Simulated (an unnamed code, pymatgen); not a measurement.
**Powder indexing, worked**

Radiation: Mo Kα1 X-rays, λ = 0.7093 Å. One phase. It contains Br, Sc and Li. Its calculated density is 3.04 g/cm³.

Calculated pattern (pymatgen): kinematic powder X-ray diffraction, neutral independent atoms without anomalous dispersion, Lorentz-polarisation factor of an unpolarised beam without monochromator, isotropic B of 0.86 Å² (Br), 1.1 Å² (Sc) and 1.3 Å² (Li). In this Laue class inequivalent planes fall at the same angle; a line is named by one strong member, which may differ between radiations. Listed are lines of intensity 1 or more between 2° and 17°.

| 2θ (°) | d (Å) | I |
| --- | --- | --- |
| 2.778 | 14.6302 | 16.3 |
| 5.558 | 7.3151 | 34.5 |
| 8.341 | 4.8767 | 3.4 |
| 11.129 | 3.6576 | 31.3 |
| 11.665 | 3.4899 | 3.2 |
| 12.208 | 3.3353 | 87.7 |
| 12.522 | 3.2519 | 2.3 |
| 13.804 | 2.9513 | 100.0 |
| 14.891 | 2.7369 | 2.0 |
| 15.490 | 2.6316 | 2.3 |
| 16.726 | 2.4384 | 3.5 |

Find the lattice, the cell and the symmetry.

A cell with hexagonal axes accounts for every line: 1/d² = 4(h² + hk + k²)/(3a²) + l²/c². Least squares over the listed lines gives 4/(3a²) = 0.081588 and 1/c² = 0.000519 Å⁻².

| 2θ (°) | 1/d² obs | hkl | 1/d² calc |
| --- | --- | --- | --- |
| 2.778 | 0.00467 | 003 | 0.00467 |
| 5.558 | 0.01869 | 006 | 0.01869 |
| 8.341 | 0.04205 | 009 | 0.04205 |
| 11.129 | 0.07476 | 0 0 12 | 0.07475 |
| 11.665 | 0.08210 | 101 | 0.08211 |
| 12.208 | 0.08990 | 104 | 0.08989 |
| 12.522 | 0.09456 | 015 | 0.09457 |
| 13.804 | 0.11482 | 018 | 0.11481 |
| 14.891 | 0.13350 | 1 0 10 | 0.13350 |
| 15.490 | 0.14439 | 0 1 11 | 0.14440 |
| 16.726 | 0.16819 | 0 0 18 | 0.16819 |

Cell: a = 4.0426 Å, c = 43.8903 Å; volume 621.2 Å³.

All indices obey -h+k+l=3n, so the lattice is rhombohedrally centred (R). The space group sets no further condition on zones or rows. Absences alone leave R3, R-3, R32, R3m and R-3m; intensities must choose among them.

The cell's mass is ρV/1.6605 = 1135 u, which 3 × Li2ScBr4 (378.45 u each) matches.

The pattern was computed from this structure, Li₂ScBr₄, R-3m (no. 166):

```
site  atom    x    y       z
  6c    Br    0    0  0.8707
  6c    Br  2/3  1/3  0.7020
  3a    Sc    0    0       0
  6c    Li    0    0  0.8107
```

The structure is made up (other elements in a known structure type) and was relaxed with DFT (PBE) in that symmetry; it need not be stable.

What the underlying runs cost (Li2ScBr4), all on 4 threads of Intel Xeon 6975P-C (Granite Rapids), shared host:

| program | run | level | atoms | k-mesh | cutoff | wall time |
| --- | --- | --- | --- | --- | --- | --- |
| pymatgen | X-ray powder pattern | – | – | – | – | 1 s |
| unnamed code | cell relaxation | PBE | 7 | 7×7×7 | 420 eV | 31 s |

[Logs are printed without paths, hosts, clocks, repeated set-up lines and the standing remarks that a program may print on its own settings, such as how far it seeks lower states.]

[A formula made up here can match a known compound.]
